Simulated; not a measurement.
# CCH3 on Mg(0001), hcp start, 2x2 cell: photoemission fingerprints, part 4 of 4

Wanted: core-level shifts and unfolded surface bands for CCH3 on Mg(0001), hcp start, 2x2 cell.

DFT, PBE, plane-wave PAW, default files, scalar-relativistic.

So far, work function, upper face (eV): step 2 (the clean face) 3.76; step 3 (relaxation) 3.84; step 4 (layer-resolved bands, DOS and potential) 3.84.

**6. Z+1 stand-in on atom 5**

System of this step: Mg16H3CN. The cell holds 21 atoms: 3 H, 1 C, 1 N and 16 Mg. Its edges and angles: a = 6.380 Å, b = 6.380 Å, c = 25.815 Å, α = 90.0°, β = 90.0°, γ = 60.0°. It derives from Mg. Regions: ad, 5 atoms (3 H, 1 C and 1 N); L1, 4 atoms (4 Mg); L2, 4 atoms (4 Mg); L3, 4 atoms (4 Mg); rest, 4 atoms (4 Mg). Vacuum lies along c.

The same swap on atom 5.

File input.yaml:

```yaml
crystal:
  lattice:
    - [6.38, 0.0, 0.0]
    - [3.19, 5.5252420761, 0.0]
    - [0.0, 0.0, 25.815]
  atoms:
    - { symbol: H, position: [0.5151859705, 0.2685726407, 0.7159729331] }
    - { symbol: H, position: [0.2162886903, 0.5151795351, 0.7159685169] }
    - { symbol: H, position: [0.2685805992, 0.216278052, 0.7159697942] }
    - { symbol: C, position: [0.3333547147, 0.3333413033, 0.6993837159] }
    - { symbol: "N", position: [0.3333898167, 0.3333343527, 0.6403778622] }
    - { symbol: Mg, position: [-2.85595e-05, 1.11594e-05, 0.5898782182] }
    - { symbol: Mg, position: [0.49825488, 0.0043002132, 0.5953597522] }
    - { symbol: Mg, position: [0.0043021337, 0.4974291427, 0.5953641964] }
    - { symbol: Mg, position: [0.4974254314, 0.4982951651, 0.5953562668] }
    - { symbol: Mg, position: [0.8327496112, 0.334226569, 0.4921873046] }
    - { symbol: Mg, position: [0.3333284825, 0.3333366894, 0.4894569242] }
    - { symbol: Mg, position: [0.8330184873, 0.8327538598, 0.4921879002] }
    - { symbol: Mg, position: [0.3342120751, 0.8330314477, 0.492187024] }
    - { symbol: Mg, position: [0.0, 0.0, 0.391051714] }
    - { symbol: Mg, position: [0.5, 0.0, 0.391051714] }
    - { symbol: Mg, position: [0.0, 0.5, 0.391051714] }
    - { symbol: Mg, position: [0.5, 0.5, 0.391051714] }
    - { symbol: Mg, position: [0.833333333, 0.333333333, 0.290528762] }
    - { symbol: Mg, position: [0.333333333, 0.333333333, 0.290528762] }
    - { symbol: Mg, position: [0.833333333, 0.833333333, 0.290528762] }
    - { symbol: Mg, position: [0.333333333, 0.833333333, 0.290528762] }
kpoints:
  mp_grid: { grid: [6, 6, 1] }
scf:
  occupations: { method: fermi_dirac, width: 0.05 }
  n_extra_bands: 18
hamiltonian:
  xc: pbe
  pseudopotentials: { kind: paw }
output:
  forces: true
  write_potential: true
  volumetric_format: []
efield:
  axis: 3
  dipole_correction: true
```

Run with:

```sh
$ dft run input.yaml --threads 8 --pin off --max-ram 20480MiB --backend cpu --events-out ev --progress --plain --runs-dir out
```

Numbers of over 12 decimals in the logs are rounded to 6 here.

Log:

```text
[...]
Crystal: 21 atoms, lattice volume = 910.006 Å³
Basis set: ecut = 420 eV, 17871 PW (Γ), exchange–correlation on 90×90×360 points (8 copies of the dense FFT grid, shifted against one another)
Bands: 104, of which v1, the nominal top of the filled ones, is band 86 counted from 1 (85 counted from 0)
Symmetry: 1 space group operations
[...]
k-point 1: bands = [... 82 lower, -0.5875, -0.5601, -0.4223, -0.1851, 0.0161, 0.4049, 0.5451, 0.6935, ... 14 higher]
  k-point 2: bands = [... 82 lower, -0.4161, -0.1537, 0.0408, 0.2353, 0.4545, 0.7479, 1.3733, 1.4302, ... 14 higher]
  k-point 19: bands = [... 82 lower, -0.5849, -0.1907, -0.1655, 0.6840, 0.7300, 1.1362, 1.6918, 1.9356, ... 14 higher]
[key lines of the parts left out:]
SCF converged after 8 iterations
Free energy (F): -31462.024353 eV
Fermi energy:    0.308946 eV
Dipole field:    D = -0.002059 V/Å  (p = -0.010352 e·Å, saw-weighted, corrected)
Work function:   Φ+ = 3.7940 eV   Φ− = 3.7407 eV
```

Wall time 30 s (8 threads of Arm Neoverse V2, shared host); peak memory 4.1 GiB; 4 min of CPU time.

This step gave:

```
free energy             : -31462.0244 eV
energy at zero smearing : -31461.9894 eV
smearing term TS        : 0.06995 eV
Fermi energy            : 0.3089 eV
```

**7. Z+1 stand-in on atom 6**

A single point: the atoms stay put, and the electrons are solved self-consistently.

System of this step: Mg15AlH3C2. The cell holds 21 atoms: 3 H, 2 C, 1 Al and 15 Mg. Its edges and angles: a = 6.380 Å, b = 6.380 Å, c = 25.815 Å, α = 90.0°, β = 90.0°, γ = 60.0°. It derives from Mg. Regions: ad, 5 atoms (3 H and 2 C); L1, 4 atoms (1 Al and 3 Mg); L2, 4 atoms (4 Mg); L3, 4 atoms (4 Mg); rest, 4 atoms (4 Mg). Vacuum lies along c.

The same swap on atom 6.

input.yaml, as its differences from that of step 6:

```diff
@@ -10,4 +10,4 @@
     - { symbol: C, position: [0.3333547147, 0.3333413033, 0.6993837159] }
-    - { symbol: "N", position: [0.3333898167, 0.3333343527, 0.6403778622] }
-    - { symbol: Mg, position: [-2.85595e-05, 1.11594e-05, 0.5898782182] }
+    - { symbol: C, position: [0.3333898167, 0.3333343527, 0.6403778622] }
+    - { symbol: Al, position: [-2.85595e-05, 1.11594e-05, 0.5898782182] }
     - { symbol: Mg, position: [0.49825488, 0.0043002132, 0.5953597522] }
```

Log:

```text
[...]
Crystal: 21 atoms, lattice volume = 910.006 Å³
Basis set: ecut = 420 eV, 17871 PW (Γ), exchange–correlation on 90×90×360 points (8 copies of the dense FFT grid, shifted against one another)
Bands: 100, of which v1, the nominal top of the filled ones, is band 82 counted from 1 (81 counted from 0)
Symmetry: 1 space group operations
[...]
k-point 1: bands = [... 78 lower, -0.6727, -0.6687, -0.4757, -0.3301, -0.1379, 0.1031, 0.4754, 0.7094, ... 14 higher]
  k-point 2: bands = [... 78 lower, -0.6293, -0.0799, -0.0096, 0.2308, 0.2957, 0.6708, 1.0696, 1.2665, ... 14 higher]
  k-point 19: bands = [... 78 lower, -0.2509, -0.1262, 0.0462, 0.3567, 0.7432, 0.9565, 1.4492, 1.8197, ... 14 higher]
[key lines of the parts left out:]
SCF converged after 8 iterations
Free energy (F): -29940.152618 eV
Fermi energy:    0.180225 eV
Dipole field:    D = -0.008900 V/Å  (p = -0.044757 e·Å, saw-weighted, corrected)
Work function:   Φ+ = 4.0041 eV   Φ− = 3.7743 eV
```

Elapsed: 29 s, on 8 threads; peak memory 3.9 GiB; 3.8 min of CPU time.

Numbers from this step:

```
free energy             : -29940.1526 eV
energy at zero smearing : -29940.1127 eV
smearing term TS        : 0.07974 eV
Fermi energy            : 0.1802 eV
```

**8. Z+1 stand-in on atom 9**

System of this step: Mg15AlH3C2. The cell holds 21 atoms: 3 H, 2 C, 15 Mg and 1 Al. Cell: a = 6.380 Å, b = 6.380 Å, c = 25.815 Å, α = 90.0°, β = 90.0°, γ = 60.0°. It derives from Mg. Regions: ad, 5 atoms (3 H and 2 C); L1, 4 atoms (3 Mg and 1 Al); L2, 4 atoms (4 Mg); L3, 4 atoms (4 Mg); rest, 4 atoms (4 Mg). Vacuum lies along c.

The same swap on atom 9.

input.yaml, as its differences from that of step 7:

```diff
@@ -11,6 +11,6 @@
     - { symbol: C, position: [0.3333898167, 0.3333343527, 0.6403778622] }
-    - { symbol: Al, position: [-2.85595e-05, 1.11594e-05, 0.5898782182] }
+    - { symbol: Mg, position: [-2.85595e-05, 1.11594e-05, 0.5898782182] }
     - { symbol: Mg, position: [0.49825488, 0.0043002132, 0.5953597522] }
     - { symbol: Mg, position: [0.0043021337, 0.4974291427, 0.5953641964] }
-    - { symbol: Mg, position: [0.4974254314, 0.4982951651, 0.5953562668] }
+    - { symbol: Al, position: [0.4974254314, 0.4982951651, 0.5953562668] }
     - { symbol: Mg, position: [0.8327496112, 0.334226569, 0.4921873046] }
```

Log:

```text
[...]
Crystal: 21 atoms, lattice volume = 910.006 Å³
Basis set: ecut = 420 eV, 17871 PW (Γ), exchange–correlation on 90×90×360 points (8 copies of the dense FFT grid, shifted against one another)
Bands: 100, of which v1, the nominal top of the filled ones, is band 82 counted from 1 (81 counted from 0)
Symmetry: 1 space group operations
[...]
k-point 1: bands = [... 78 lower, -0.6605, -0.5750, -0.4547, -0.3086, -0.0484, 0.3930, 0.5414, 0.6496, ... 14 higher]
  k-point 2: bands = [... 78 lower, -0.5395, -0.1287, 0.0729, 0.2864, 0.3602, 0.7781, 1.1920, 1.2714, ... 14 higher]
  k-point 19: bands = [... 78 lower, -0.4232, -0.2346, 0.0615, 0.6453, 0.6750, 1.0293, 1.4744, 1.8534, ... 14 higher]
[key lines of the parts left out:]
SCF converged after 8 iterations
Free energy (F): -29940.523740 eV
Fermi energy:    0.265605 eV
Dipole field:    D = -0.003361 V/Å  (p = -0.016902 e·Å, saw-weighted, corrected)
Work function:   Φ+ = 3.8462 eV   Φ− = 3.7593 eV
```

Run time: 29 s. Hardware: 8 threads; peak memory 3.9 GiB; 3.8 min of CPU time.

Numbers from this step:

```yaml
free_energy: -29940.5237 eV
energy_at_zero_smearing: -29940.4858 eV
smearing_term_ts: 0.07595 eV
fermi_energy: 0.2656 eV
```

**9. Z+1 stand-in on atom 14**

System of this step: Mg15AlH3C2. The cell holds 21 atoms: 3 H, 2 C, 15 Mg and 1 Al. Its edges and angles: a = 6.380 Å, b = 6.380 Å, c = 25.815 Å, α = 90.0°, β = 90.0°, γ = 60.0°. It derives from Mg. Regions: ad, 5 atoms (3 H and 2 C); L1, 4 atoms (4 Mg); L2, 4 atoms (4 Mg); L3, 4 atoms (1 Al and 3 Mg); rest, 4 atoms (4 Mg). Vacuum lies along c.

The same swap on atom 14.

input.yaml, as its differences from that of step 8:

```diff
@@ -14,3 +14,3 @@
     - { symbol: Mg, position: [0.0043021337, 0.4974291427, 0.5953641964] }
-    - { symbol: Al, position: [0.4974254314, 0.4982951651, 0.5953562668] }
+    - { symbol: Mg, position: [0.4974254314, 0.4982951651, 0.5953562668] }
     - { symbol: Mg, position: [0.8327496112, 0.334226569, 0.4921873046] }
@@ -19,3 +19,3 @@
     - { symbol: Mg, position: [0.3342120751, 0.8330314477, 0.492187024] }
-    - { symbol: Mg, position: [0.0, 0.0, 0.391051714] }
+    - { symbol: Al, position: [0.0, 0.0, 0.391051714] }
     - { symbol: Mg, position: [0.5, 0.0, 0.391051714] }
```

Log:

```text
[...]
Crystal: 21 atoms, lattice volume = 910.006 Å³
Basis set: ecut = 420 eV, 17871 PW (Γ), exchange–correlation on 90×90×360 points (8 copies of the dense FFT grid, shifted against one another)
Bands: 100, of which v1, the nominal top of the filled ones, is band 82 counted from 1 (81 counted from 0)
Symmetry: 1 space group operations
[...]
k-point 1: bands = [... 78 lower, -0.6833, -0.6158, -0.3636, -0.1926, -0.1683, 0.3749, 0.5127, 0.7543, ... 14 higher]
  k-point 2: bands = [... 78 lower, -0.4951, -0.0537, 0.0280, 0.3006, 0.3665, 0.4325, 1.1856, 1.3746, ... 14 higher]
  k-point 19: bands = [... 78 lower, -0.1929, -0.1266, -0.0044, 0.6010, 0.8534, 1.0798, 1.4804, 1.6683, ... 14 higher]
[key lines of the parts left out:]
SCF converged after 8 iterations
Free energy (F): -29940.332268 eV
Fermi energy:    0.305680 eV
Dipole field:    D = -0.003804 V/Å  (p = -0.019128 e·Å, saw-weighted, corrected)
Work function:   Φ+ = 3.8037 eV   Φ− = 3.7054 eV
```

Elapsed: 29 s, on 8 threads; peak memory 3.9 GiB; 3.8 min of CPU time.

This step gave:

* free energy: -29940.3323 eV
* energy at zero smearing: -29940.2959 eV
* smearing term TS: 0.07271 eV
* Fermi energy: 0.3057 eV

**10. Shifts from the Z+1 runs**

An atom with a screened core hole acts like the next element, so the difference of two such total energies is the shift between the two sites; positive is more bound. Shifts count from the last listed atom of each element.

```tsv
atom	region	replaced by	shell meant	free energy (eV)	shift (eV)
C4	adsorbate	N	1s	-31458.989	+3.04
C5	adsorbate	N	1s	-31462.024	+0.00
Mg6	layer 1	Al	2p	-29940.153	+0.18
Mg9	layer 1	Al	2p	-29940.524	-0.19
Mg14	layer 3	Al	2p	-29940.332	+0.00
```

The stand-in's nearest image is 6.4 Å away. The method gives no absolute levels and the same shift for every shell of an atom.

**11. Results**

```yaml
work_function: 3.84 eV (other face 3.75 eV)
change_from_the_clean_face: +0.08 eV
c_core_shifts_among_the_listed_atoms_from_the_last_listed_one: +0.00 to +3.04 eV
mg_core_shifts_among_the_listed_atoms_from_the_last_listed_one: -0.19 to +0.18 eV
```

What this shows: The Fermi level of CCH3 on Mg(0001), hcp start, 2x2 cell lies 3.84 eV (other face 3.75 eV) below the vacuum, a change of +0.08 eV from the clean face. These regions are too coarse for a count of the upper face's surface states. After relaxation C5 stands 1.20 Å above the top layer, bonded to 3 Mg atoms at 2.16 Å. The bare lower face differs from the lower face of the clean 1×1 slab by 0.01 eV, a measure of the error from mesh and slab. Core shifts by the Z+1 route: C +0.00 to +3.04 eV; Mg -0.19 to +0.18 eV. Among the sites run, the most bound C 1s level is that of C4 (adsorbate), bonded to 3 H and 1 C; the least bound, 3.04 eV shallower, that of C5 (adsorbate), bonded to 3 Mg and 1 C. That is the order that electronegative neighbours give as a rule, though screening of the hole enters too. Among the sites run, the most bound Mg 2p level is that of Mg6 (layer 1), bonded to 9 Mg; the least bound, 0.37 eV shallower, that of Mg9 (layer 1), bonded to 9 Mg and 1 C. At 21.2 eV the valence spectrum has its highest listed peaks within 10.8 eV at 0.5 eV (C 2p), 0.9 eV (C 2p) and 5.9 eV (C 2p). At 1486.7 eV the valence spectrum has its highest listed peaks within 13 eV at 1.5 eV (Mg 3s), 2.1 eV (Mg 3s), 2.4 eV (Mg 3s), 3.0 eV (Mg 3s) and 3.8 eV (Mg 3s). The shell named is the one with most of the intensity, cross sections included, not always the one with most states there. The slab's own atoms span 7.9 Å, so bulk bands appear as a few quantum-well levels, and states of the two faces can mix.

[Logs are printed without paths, hosts, clocks, repeated set-up lines and the standing remarks that a program may print on its own settings, such as how far it seeks lower states.]

[Hosts, paths, dates, database ids (printed as entryN), source tags and the programs' standing remarks are cut or masked in the printed files.]

[Maps of the electrostatic potential energy from the program leave out the sawtooth potential of an applied field or a dipole correction, so their vacuum need not be flat; work functions include it.]
